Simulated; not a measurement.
## In2Se (model cell, started as antifluorite): the cell at rest

The structure is cubic, space group Fm-3m (No. 225). Conventional cell: a = 7.174 Å, b = 7.174 Å, c = 7.174 Å, α = 90.00°, β = 90.00°, γ = 90.00°. Nearest to Se lie 8 In at 3.11 Å. In has 4 Se at 3.11 Å nearest. Farther neighbours and most contacts between anions are not listed.

```xyz
3
Lattice="0.0000 3.5870 3.5870 3.5870 0.0000 3.5870 3.5870 3.5870 0.0000" Properties=species:S:1:pos:R:3 pbc="T T T"
Se    0.0000    0.0000    0.0000
In    1.7935    1.7935    1.7935
In    5.3805    5.3805    5.3805
```

```yaml
method: DFT PBEsol, scalar-relativistic, plane waves, norm-conserving pseudopotentials
program: unnamed code
settings_of_one_run: cutoff 1170.09 eV, 12×12×12 k-mesh, Methfessel-Paxton occupations, smearing width 0.2 eV
cost: 3 runs, 62 s in all on 4 threads of Arm Neoverse V1, shared host (the runs of this entry)
notes: The structure was built from a prototype and need not be the compound’s stable phase. The starting cell was built on a prototype and not taken from a measurement, so the phase need not exist.
space_group_after_relaxation_within_0p01_a: Fm-3m
lattice_constant_a: 7.174 Å
lattice_constant_b: 7.174 Å
lattice_constant_c: 7.174 Å
volume_per_atom: 30.8 Å³
```

The forces vanish by symmetry and the pressure is 0.001 GPa, within the tolerances set. The cell now holds 30.77 Å³/atom. The relaxation keeps the symmetry of its start, so it says nothing on stability against lower symmetry.

[Logs are printed without paths, hosts, clocks, repeated set-up lines and the standing remarks that a program may print on its own settings, such as how far it seeks lower states.]

[Hosts, paths, dates, database ids (printed as entryN), source tags and the programs' standing remarks are cut or masked in the printed files.]
